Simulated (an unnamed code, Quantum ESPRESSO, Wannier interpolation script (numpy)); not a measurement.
# Berry curvature and Hall response of free-standing square Re monolayer, spacing 2.603 A

Wanted: a Wannier model of free-standing square Re monolayer, spacing 2.603 A with spin–orbit coupling, checked against the run, and its Hall response.

Main program and level: unnamed code; PBEsol, plane waves, spinors with spin–orbit coupling; Wannier interpolation.

## Step 1: Starting point

The cell holds 1 atom: 1 Re. Its edges and angles: a = 2.603 Å, b = 2.603 Å, c = 14.000 Å, α = 90.0°, β = 90.0°, γ = 90.0°. model lattice. Vacuum lies along c.

 

## Step 2: Self-consistent run

Without spin–orbit coupling the anomalous Hall conductivity of a collinear magnet vanishes, so the run uses two-component states. It also sets the energy scale for the windows of the Wannier step. With the coupling on, the direction of the moments lowers the symmetry and decides which components may be finite. A path through the zone is solved too, as a test for the model.

Starting order: parallel moments, majority spin along (0.00, 0.00, 1.00).

input.yaml reads:

```yaml
crystal:
  lattice:
    - [2.603, 0.0, 0.0]
    - [0.0, 2.603, 0.0]
    - [0.0, 0.0, 14.0]
  atoms:
    - { symbol: Re, position: [0.0, 0.0, 0.5], spin: 1.0, spin_axis: [0.0, 0.0, 1.0] }
kpoints:
  mp_grid: { grid: [8, 8, 1] }
  band_path:
    path: [[0.0, 0.0, 0.0], [0.0, 0.5, 0.0], [0.5, 0.5, 0.0], [0.0, 0.0, 0.0]]
    npoints: 15
scf:
  occupations: { method: fermi_dirac, width: 0.05 }
  n_extra_bands: 13
  max_iter: 120
hamiltonian:
  xc: pbesol
  pseudopotentials: { kind: nc_fr }
magnetization:
  noncollinear: true
  spin_orbit: true
basis:
  ecutwfc: 780.0
output:
  write_bands: true
  eigenvalues: true
checkpoint:
  write: ck
```

The run is started by

```sh
> dft run input.yaml --threads 2 --pin off --max-ram 6144MiB --backend cpu --events-out ev --progress --plain --runs-dir out
```

Numbers of over 12 decimals in the logs are rounded to 6 here.

The program printed:

```text
Warning: basis.ecutwfc = 780 eV is below the records' recommended 979.609905 eV, and the density's cutoff is lower with it unless basis.ecutrho_ratio is high enough to keep the records' density cutoff: compare with a run at a higher cutoff
scf.n_extra_bands = 13 over 15 filled bands (N_el = 15.0): the run solves 28 bands
Engine: dft, aarch64-unknown-linux-gnu
Pseudopotentials: kind: nc_fr
Pseudopotential: Re, nc_fr, valence charge 15, recommended cutoff 979.609905 eV (normal), Re.nc_fr.paw (PseudoDojo's, or run here from an input of PseudoDojo's: the run reads no file of this project's for it)
Functional definition: PBEsol
  exchange = pbesol_x
  correlation = pbesol_c
Crystal: 1 atoms, lattice volume = 94.859 Å³
Basis set: ecut = 780 eV, 4675 PW (Γ)
Bands: 28, of which v1, the nominal top of the filled ones, is band 15 counted from 1 (14 counted from 0)
Symmetry: 8 space group operations + 8 with time reversal
Magnetic group: BNS 123.345 (UNI 1005), of the structure as read, at distance tolerance 4.6e-5 Å
k-points: 15 of 64 (time reversal used)
Projection manifold: j_resolved (fully-relativistic pseudo-atomic orbitals)
Non-local potential: Re, projectors of the file, l = 0: 2, l = 1: 4, l = 2: 4, l = 3: 4
Initial density: superposition of atomic densities (neutral atoms: chi_scale 0, normalization atom)
Starting moments: Σ|m| = 1 μB on 1 of 1 site
Initial wavefunctions: pseudopotential atomic-orbital guess
Functional: x = pbesol(κ = 0.804, μ = 0.123457), c = pbesol(β = 0.046)
SCF iter   1: F=—  HF=-2362.552607 eV  |F-HF|=—  |Δ(HF+E_count)|=         —  Δρ=3.34e-2  dr2=5.77e-1  dr2_m=2.43e-1  ethr=3.10e-3  |M|=4.38e-1 ∫|m|=4.39e-1 μB  |m|>n=1.3e-1 m-floor=1.3e-1 τ_xc=0.0e0 mc-row=1.3e-1  β_m=0.30  ⟨swp⟩=9.5  Hψ=3039  notcnv=0  defer=25
preconditioner: auto → none  [metal: Δε(μ)=0.073 eV  Ē_g=8.484 eV  σ=0.050 eV  W_gap=0.31  n_scr=8 (ndim 8)  ℏωp=10.1 eV  f_vac=0.662  D(μ)=1.92/eV (n_scr^D=8)  sad-step TF]
SCF iter   2: F=—  HF=-2362.495202 eV  |F-HF|=—  |Δ(HF+E_count)|=   5.74e-2  Δρ=2.45e-2  dr2=3.18e-1  dr2_m=1.30e-1  ethr=3.10e-3  |M|=4.16e-1 ∫|m|=4.18e-1 μB  |m|>n=3.2e-2 m-floor=3.2e-2 τ_xc=3.7e-4 mc-row=3.2e-2 uncertified=20  β_m=0.30  ⟨swp⟩=1.0  Hψ=540  notcnv=0  defer=31
SCF iter   3: F=—  HF=-2362.410731 eV  |F-HF|=—  |Δ(HF+E_count)|=   8.45e-2  Δρ=1.68e-2  dr2=1.85e-2  dr2_m=6.14e-2  ethr=2.12e-3  |M|=4.50e-1 ∫|m|=4.51e-1 μB  |m|>n=0.0e0 m-floor=0.0e0 τ_xc=8.6e-4 mc-row=0.0e0 uncertified=6744  β_m=0.30  ⟨swp⟩=2.5  Hψ=561  notcnv=0  defer=43
SCF iter   4: F=—  HF=-2362.419691 eV  |F-HF|=—  |Δ(HF+E_count)|=   8.96e-3  Δρ=1.24e-2  dr2=1.06e-2  dr2_m=3.35e-2  ethr=1.23e-4  |M|=4.35e-1 ∫|m|=4.37e-1 μB  |m|>n=4.2e-3 m-floor=8.6e-3 τ_xc=6.9e-4 mc-row=8.6e-3 uncertified=8920  β_m=0.30  ⟨swp⟩=3.0  Hψ=857  notcnv=0  defer=96
SCF iter   5: F=—  HF=-2362.422106 eV  |F-HF|=—  |Δ(HF+E_count)|=   2.42e-3  Δρ=8.99e-3  dr2=1.15e-3  dr2_m=1.76e-2  ethr=7.04e-5  |M|=4.31e-1 ∫|m|=4.32e-1 μB  |m|>n=4.8e-3 m-floor=9.7e-3 τ_xc=6.4e-4 mc-row=9.7e-3 uncertified=8112  β_m=0.30  ⟨swp⟩=2.3  Hψ=529  notcnv=0  defer=96
SCF iter   6: F=—  HF=-2362.425051 eV  |F-HF|=—  |Δ(HF+E_count)|=   2.94e-3  Δρ=6.60e-3  dr2=3.30e-5  dr2_m=9.48e-3  ethr=7.66e-6  |M|=4.24e-1 ∫|m|=4.26e-1 μB  |m|>n=5.1e-3 m-floor=9.4e-3 τ_xc=6.2e-4 mc-row=9.4e-3 uncertified=10936  β_m=0.30  ⟨swp⟩=2.7  Hψ=549  notcnv=0  defer=96
SCF iter   7: F=—  HF=-2362.426687 eV  |F-HF|=—  |Δ(HF+E_count)|=   1.64e-3  Δρ=4.85e-3  dr2=1.02e-5  dr2_m=5.11e-3  ethr=2.20e-7  |M|=4.21e-1 ∫|m|=4.23e-1 μB  |m|>n=1.9e-2 m-floor=4.0e-2 τ_xc=6.5e-4 mc-row=4.0e-2 uncertified=7272  β_m=0.30  ⟨swp⟩=3.4  Hψ=705  notcnv=0  defer=96
Mixer restart at iter 7: flushing history
spin-set hold released at iteration 7 (site moments contracting): the magnetisation degrees of freedom join the quasi-Newton model from the next iteration; the mixer history was flushed
SCF iter   8: F=—  HF=-2362.427646 eV  |F-HF|=—  |Δ(HF+E_count)|=   9.58e-4  Δρ=3.57e-3  dr2=5.78e-6  dr2_m=2.77e-3  ethr=6.78e-8  |M|=4.18e-1 ∫|m|=4.20e-1 μB  |m|>n=2.1e-2 m-floor=2.1e-2 τ_xc=6.9e-4 mc-row=2.1e-2 uncertified=7508  β_m=0.65  ⟨swp⟩=3.3  Hψ=678  notcnv=0  defer=96
SCF iter   9: F=—  HF=-2362.428961 eV  |F-HF|=—  |Δ(HF+E_count)|=   1.32e-3  Δρ=2.74e-4  dr2=1.62e-6  dr2_m=1.93e-5  ethr=3.86e-8  |M|=4.10e-1 ∫|m|=4.13e-1 μB  |m|>n=0.0e0 m-floor=0.0e0 τ_xc=9.2e-4 mc-row=0.0e0 uncertified=1660  β_m=0.82  ⟨swp⟩=4.4  Hψ=948  notcnv=0  defer=96
SCF iter  10: F=—  HF=-2362.428985 eV  |F-HF|=—  |Δ(HF+E_count)|=   2.42e-5  Δρ=1.02e-4  dr2=9.02e-7  dr2_m=3.39e-6  ethr=1.08e-8  |M|=4.10e-1 ∫|m|=4.13e-1 μB  |m|>n=0.0e0 m-floor=0.0e0 τ_xc=1.4e-3 mc-row=0.0e0 uncertified=72  β_m=0.91  ⟨swp⟩=3.6  Hψ=730  notcnv=0  defer=96
SCF iter  11: F=—  HF=-2362.428992 eV  |F-HF|=—  |Δ(HF+E_count)|=   7.19e-6  Δρ=5.22e-5  dr2=5.07e-6  dr2_m=3.26e-7  ethr=6.01e-9  |M|=4.11e-1 ∫|m|=4.13e-1 μB  |m|>n=0.0e0 m-floor=0.0e0 τ_xc=1.2e-3 mc-row=0.0e0 uncertified=2  β_m=0.70  ⟨swp⟩=3.6  Hψ=737  notcnv=0  defer=96
SCF iter  12: F=—  HF=-2362.428991 eV  |F-HF|=—  |Δ(HF+E_count)|=   1.23e-6  Δρ=2.15e-5  dr2=4.46e-8  dr2_m=2.30e-7  ethr=6.67e-10  |M|=4.11e-1 ∫|m|=4.14e-1 μB  |m|>n=0.0e0 m-floor=0.0e0 τ_xc=1.4e-3 mc-row=0.0e0 uncertified=28  β_m=0.85  ⟨swp⟩=11.3  Hψ=2791  notcnv=0
SCF iter  13: F=—  HF=-2362.428992 eV  |F-HF|=—  |Δ(HF+E_count)|=   4.98e-7  Δρ=6.32e-6  dr2=1.71e-8  dr2_m=9.11e-9  ethr=2.97e-10  |M|=4.12e-1 ∫|m|=4.14e-1 μB  |m|>n=0.0e0 m-floor=0.0e0 τ_xc=1.6e-3 mc-row=0.0e0  β_m=0.78  ⟨swp⟩=6.0  Hψ=1711  notcnv=0
SCF iter  14: F=—  HF=-2362.428992 eV  |F-HF|=—  |Δ(HF+E_count)|=   9.69e-9  Δρ=4.21e-6  dr2=9.02e-10  dr2_m=3.97e-9  ethr=1.14e-10  |M|=4.12e-1 ∫|m|=4.14e-1 μB  |m|>n=0.0e0 m-floor=0.0e0 τ_xc=1.9e-3 mc-row=0.0e0  β_m=0.89  ⟨swp⟩=5.1  Hψ=1199  notcnv=0
SCF iter  15: F=—  HF=-2362.428992 eV  |F-HF|=—  |Δ(HF+E_count)|=   1.04e-8  Δρ=1.97e-6  dr2=7.79e-11  dr2_m=9.96e-10  ethr=6.01e-12  |M|=4.12e-1 ∫|m|=4.15e-1 μB  |m|>n=0.0e0 m-floor=0.0e0 τ_xc=1.5e-3 mc-row=0.0e0  β_m=0.94  ⟨swp⟩=5.9  Hψ=1319  notcnv=0
SCF iter  16: F=-2362.428992 eV  HF=-2362.428992 eV  |F-HF|=0.00e0  |Δ(HF+E_count)|=   3.09e-9  Δρ=2.39e-7  dr2=2.49e-11  dr2_m=2.56e-11  ethr=1.00e-12  |M|=4.12e-1 ∫|m|=4.15e-1 μB  |m|>n=0.0e0 m-floor=0.0e0 τ_xc=1.9e-3 mc-row=0.0e0  ⟨swp⟩=6.5  Hψ=1422  notcnv=0
SCF 1 converged in 16 iterations: F = -2362.428992 eV  dr2 = 2.49e-11
NSCF: frozen V_eff on 46 k-points
SCF converged after 16 iterations
Magnetization: |M| = 0.4120 μB,  M = (-0.0000, +0.0000, +0.4120) μB
Absolute magnetization: 0.4147 μB (∫|m|)
  site 0: m = (+0.0000, -0.0000, +0.2641) μB, |m| = 0.2641 μB  (R = 1.07 Å)
Free energy (F): -2362.428992 eV
Harris-Foulkes:  -2362.428992 eV  (|F-HF|=0.00e0)
Internal energy: -2362.411862 eV  (E = F + TS)
E sigma→0 (E₀):  -2362.420427 eV
Entropy (-TS):   -0.017129 eV (-17.129 meV/atom)
Fermi energy:    -0.973001 eV
--- Per-component energies (eV) ---
  E_band       = -441.314462
  E_kinetic    = 644.930574
  E_local      = -6591.289500  (includes V_loc(G=0)·N_el)
  E_nonlocal   = 97.004659
  E_hartree    = 2873.756465
  E_xc         = -464.708242
  E_vxc        = -339.473016  (∫ρ·V_xc dr)
  E_ewald      = 1077.894182
  E_smearing   = -0.017129  (= −TS)
  E_closure    = -0.000000  (closes the sum)
  Σ components = -2362.428992   (vs F -2362.428992, Δ=0.00e0)
--- Band table (eV; the first three rows and the last of 15) ---
  k-point 0: bands = [... 11 lower, -5.0623, -2.8526, -2.3882, -0.1537, 0.0870, 0.9417, 1.2012, 1.3112, ... 9 higher]
  k-point 1: bands = [... 11 lower, -4.6025, -2.6538, -2.1944, -1.0297, -0.8017, 1.1669, 1.4167, 1.7328, ... 9 higher]
  k-point 2: bands = [... 11 lower, -3.0246, -2.5219, -2.3781, -1.8455, -1.4747, 1.0783, 1.1247, 1.5850, ... 9 higher]
  k-point 14: bands = [... 11 lower, -2.5982, -2.4610, -2.2126, 0.1660, 0.7219, 5.4930, 5.5763, 5.6188, ... 9 higher]
```

It took 30 s on 2 threads of Arm Neoverse V2, shared host; peak memory 0.6 GiB.

The column dr2 measures how far the density is from self-consistency, as an energy; F and HF (Harris–Foulkes) agree once it is small.

Read from the output:

```
Fermi energy  : -0.9730 eV
magnetization : 0.4120 μB
```

Spin moment about the atom, smooth weight 0.5 Å wide by atom:

```csv
atom,x (μB),y (μB),z (μB),size
Re1,0.000,0.000,0.248,0.248
```

The run ends ferromagnetic, in the typed pattern.

The cutoff lies under the one recommended for these potentials, to save time; total energies need not be converged at it.

## Step 3: Overlaps and projections

The dense sums are done on a tight-binding model made from this coarse mesh. The frozen window covers the Fermi energy, where the model has to be best; the outer window reaches high to give the trial orbitals states to project on.

Trial orbitals: Re 6s, Re 6p and Re 5d (18 spinor functions). The windows are counted from the Fermi energy of the run before: outer to 38.0 eV above it, frozen to 3.0 eV.

input.yaml, the sections that differ from step 2:

```yaml
kpoints:
  mp_grid: { grid: [8, 8, 1] }
checkpoint:
  read: ck
  post_process_only: true
output:
  wannier:
    kmesh: [5, 5, 1]
    projections:
      - { species: Re, l: s, shell: 6 }
      - { species: Re, l: p, shell: 6 }
      - { species: Re, l: d, shell: 5 }
    seedname: w
    disentanglement:
      window: [-7.62, 37.03]
      frozen_window: [-7.62, 2.03]
      conv_tol: 1.0e-07
      mix: 1.0
    minimise: true
    conv_tol: 1.0e-05
    max_iter: 1500
    write_tb: true
    ahc: { kmesh: [20, 20, 1], sigma_tolerance_s_per_cm: 10.0 }
# crystal, scf, hamiltonian, magnetization, basis: as in step 2
```

The program printed:

```text
[...]
Re: the file doesn't list 6p, so it is added from the neutral free atom
[...]
Crystal: 1 atoms, lattice volume = 94.859 Å³
Basis set: ecut = 780 eV, 4675 PW (Γ)
Bands: 28, of which v1, the nominal top of the filled ones, is band 15 counted from 1 (14 counted from 0)
Symmetry: 8 space group operations + 8 with time reversal
[...]
k-points: 15 of 64 (time reversal used)
Projection manifold: j_resolved (fully-relativistic pseudo-atomic orbitals)
[...]
Stability of the state it starts from, as read at its close in the noncollinear treatment: not read negative (Ritz values of 1 − χ₀K, real part plus size of imaginary part, from 0.32 to 0.44, by its mixing steps under the symmetry group of the SCF that read it)
Starting moments: Σ|m| = 1 μB on 1 of 1 site; this step starts from the density that it was given
[...]
NSCF: frozen V_eff on 15 k-points
SCF 1: post-processed at a frozen density
[...]
the Wannier pass solved 9 of the 25 points of its mesh, and has the states at the others by symmetry: states obtained by the crystal's operations at points that were solved too leave a residual of 1.79e-13 eV (read by the count's bands and the next), within 1.11e-5 eV
[...]
post-processed at a frozen density (a non-self-consistent diagonalisation pass)
Frozen density: held to its close (this run's Kohn–Sham map moves it by 1.010 times the closing residual that it is held to, a close tighter than 2.5e-8 e/Å³ being held as that figure; up to 4 times is held)
Magnetization: |M| = 0.4120 μB,  M = (+0.0000, +0.0000, +0.4120) μB
Absolute magnetization: 0.4147 μB (∫|m|)
  site 0: m = (-0.0000, +0.0000, +0.2641) μB, |m| = 0.2641 μB  (R = 1.07 Å)
Free energy (F): -2362.428992 eV
[...]
Internal energy: -2362.411862 eV  (E = F + TS)
E sigma→0 (E₀):  -2362.420427 eV
Entropy (-TS):   -0.017129 eV (-17.129 meV/atom)
Fermi energy:    -0.973001 eV
[...]
--- Band table (eV; the first three rows and the last of 15) ---
  k-point 0: bands = [... 11 lower, -5.0623, -2.8526, -2.3882, -0.1537, 0.0870, 0.9417, 1.2012, 1.3112, ... 9 higher]
  k-point 1: bands = [... 11 lower, -4.6025, -2.6538, -2.1944, -1.0297, -0.8017, 1.1669, 1.4167, 1.7328, ... 9 higher]
  k-point 2: bands = [... 11 lower, -3.0246, -2.5219, -2.3781, -1.8455, -1.4747, 1.0783, 1.1247, 1.5850, ... 9 higher]
  k-point 14: bands = [... 11 lower, -2.5982, -2.4610, -2.2126, 0.1660, 0.7219, 5.4930, 5.5763, 5.6188, ... 9 higher]
Wannier search: line search 1 of at most 1500: gauge-dependent spread (as the search counts it) 11.3123556 Å², largest recent change 2.4e0 Å² and fall left 6.2e-2 Å² against conv_tol 1.0e-5 Å², 0 stops escaped
WARN: <dir> by an estimate from the overlaps, the levels of the selected subspace lie 0.020 eV from the frozen bands on average, midway between mesh points. Up to 0.02 eV counts as a good interpolation. More projections, another frozen window or a finer output.wannier.kmesh can bring them closer
```

It took 89 s on 2 threads; peak memory 0.82 GiB; 2.9 min of CPU time.

Read from the output:

| Quantity | Value |
| --- | --- |
| gauge-invariant spread | 17.74 Å² |
| total spread | 21.63 Å² |
| line searches of the spread | 44 |
| subspace iterations | 387 |
| mean miss of frozen states between mesh points | 0.02014 eV |

w.ahc.toml

```text
mesh = [20, 20, 1]
sigma_tolerance_s_per_cm = 10.0
# the errors of sigma are of its sum over the zone: they say nothing of the Wannier model that is summed
dis_n_iter = 387
dis_converged = true
minimise_n_iter = 44
minimise_converged = true
minimise_end = "settled"
b_vectors_match_mmn = true
fermi_source = "both-meshes"

[[fermi]]
fermi_ev = -0.9436
sigma_source = "wannier-interpolation"
sigma_s_per_cm = [-0.0003, -0.0081, -28.8911]

[fermi.scan]
fermi_ev = -0.9436
bz_sum = "stratified"
sigma_s_per_cm = [-0.0003, -0.0081, -28.8911]
sigma_error_s_per_cm = [0.0047, 0.0079, 3.4027]
stratified_sigma_s_per_cm = [-0.0003, -0.0081, -28.8911]
stratified_standard_error_s_per_cm = [0.0047, 0.0079, 3.4027]
near_crossing_error_s_per_cm = 4.3354
filled_states_min_max = [5, 8]
cells_refined = 0

[fermi.scan.terms_ang2]
omega_bar = [0.0000, -0.0000, 0.0020]
d_a = [-0.0000, 0.0000, -0.0015]
d_d = [0.0000, 0.0000, 0.1120]
```

[end of part 1 of 3]

[Logs and program files are shortened in this print: banners, set-up blocks, solver, clock and traceback lines can be left out without a mark of their own.]

[Logs are printed without paths, hosts, clocks, repeated set-up lines and the standing remarks that a program may print on its own settings, such as how far it seeks lower states.]

[Hosts, paths, dates, database ids (printed as entryN), source tags and the programs' standing remarks are cut or masked in the printed files.]

[Where a cell is said to come from a database of computed structures, the database is the Materials Project.]

[Lattice constants of own cells that a recipe calls measured were typed without a cited source.]

[This study's Quantum ESPRESSO runs used version 7.5.]
